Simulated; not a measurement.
Entries from a set of simulations; values are calculated unless marked as measured.

```
Cr2CF2 MXene monolayer in a perpendicular field
1.0
     2.98179    0.00000    0.00000
    -1.49090    2.58231    0.00000
     0.00000    0.00000   22.55684
F Cr C
2 2 1
Direct
  0.33333 0.66667 0.39899
  0.66667 0.33333 0.60101
  0.66667 0.33333 0.45425
  0.33333 0.66667 0.54575
  0.00000 0.00000 0.50000
# method: plane-wave DFT, PBE-D3(BJ), built-in PAW (and 1 further level or step)
# program: unnamed code
# settings of one run: cutoff 420 eV, 18×18×1 k-mesh, smearing width 0.02585 eV, collinear spin, 1 layers, stack Cr2CF2 MXene monolayer, PAW set soft 2, starting moments 0.05 1.82 -0.16 1.82 0.05 μB
# cost: 4 runs, 13 min in all on 2 threads of Intel Xeon at 2.50GHz (Skylake/Cascade Lake), shared host (the runs of this entry)
# notes: In doubt: warnings of the run leave room for a lower electronic state (in some of the runs), so energies may not be the lowest and differences between runs may mislead. The run is spin-polarised, with a total moment of 0.00 μB a cell (absolute 5.28). The program’s warnings: seeded moment not kept, stability check not made and xc potential rough in thin density. Semilocal functionals give gaps that are too small, and excitons are not included. The program flags that a lower electronic or magnetic state may exist in some of these runs, so differences between them are in doubt. The MXene’s terminations sit over the metal atoms of its far layer; [rest of the remark cut]
# gap without field: 0.946 eV
# ionisation energy, upper face: 6.25 eV
# electron affinity, upper face: 5.31 eV
# equivalent conductor thickness, atoms held: 4.89 Å
```

[Logs are printed without paths, hosts, clocks, repeated set-up lines and the standing remarks that a program may print on its own settings, such as how far it seeks lower states.]

[Hosts, paths, dates, database ids (printed as entryN), source tags and the programs' standing remarks are cut or masked in the printed files.]

[Maps of the electrostatic potential energy from the program leave out the sawtooth potential of an applied field or a dipole correction, so their vacuum need not be flat; planar profiles and work functions include it.]
